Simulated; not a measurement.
Computed results, one entry a study.

```
! title: Simulated STM of 1T-GeClBr, 3 layers, AA
! method: plane-wave DFT, r2SCAN-D4, built-in PAW; Tersoff-Hamann images (and 4 further levels or steps)
! program: unnamed code
! settings of one run: cutoff 500 eV, 24×24×1 k-mesh, Fermi-Dirac occupations, smearing width 0.05 eV, surface 1T-GeClBr, 3 layers, AA, biases (-0.8, -2, -3, 0.8, 2, 3) V, heights (3.5) Å
! cost: 6 runs, 16 min in all on 4 threads of Arm Neoverse V1, shared host (the runs of this entry)
! notes: The program’s warnings: xc potential rough in thin density. Spin-orbit coupling is left out.
! ionisation energy, upper face: 7.17 eV
! filled states, sample bias -2 V, setpoint the mean density at 3.5 Å: corrugation 0.26 Å, highest over Cl
! filled states, sample bias -3 V, setpoint the mean density at 3.5 Å: corrugation 0.40 Å, highest over Cl
! empty states, sample bias +2 V, setpoint the mean density at 3.5 Å: corrugation 0.24 Å, highest over Ge
! empty states, sample bias +3 V, setpoint the mean density at 3.5 Å: corrugation 0.18 Å, highest over Cl
CELL_PARAMETERS angstrom
3.95913 0.00000 0.00000
-1.97956 3.42870 0.00000
0.00000 0.00000 32.47707
ATOMIC_POSITIONS crystal
Br 0.66667 0.33333 0.26172
Ge 0.00000 0.00000 0.31267
Cl 0.33333 0.66667 0.35711
Br 0.66667 0.33333 0.45226
Ge 0.00000 0.00000 0.50320
Cl 0.33333 0.66667 0.54771
Br 0.66667 0.33333 0.64287
Ge 0.00000 0.00000 0.69377
Cl 0.33333 0.66667 0.73828
```

[Logs are printed without paths, hosts, clocks, repeated set-up lines and the standing remarks that a program may print on its own settings, such as how far it seeks lower states.]

[Hosts, paths, dates, database ids (printed as entryN), source tags and the programs' standing remarks are cut or masked in the printed files.]
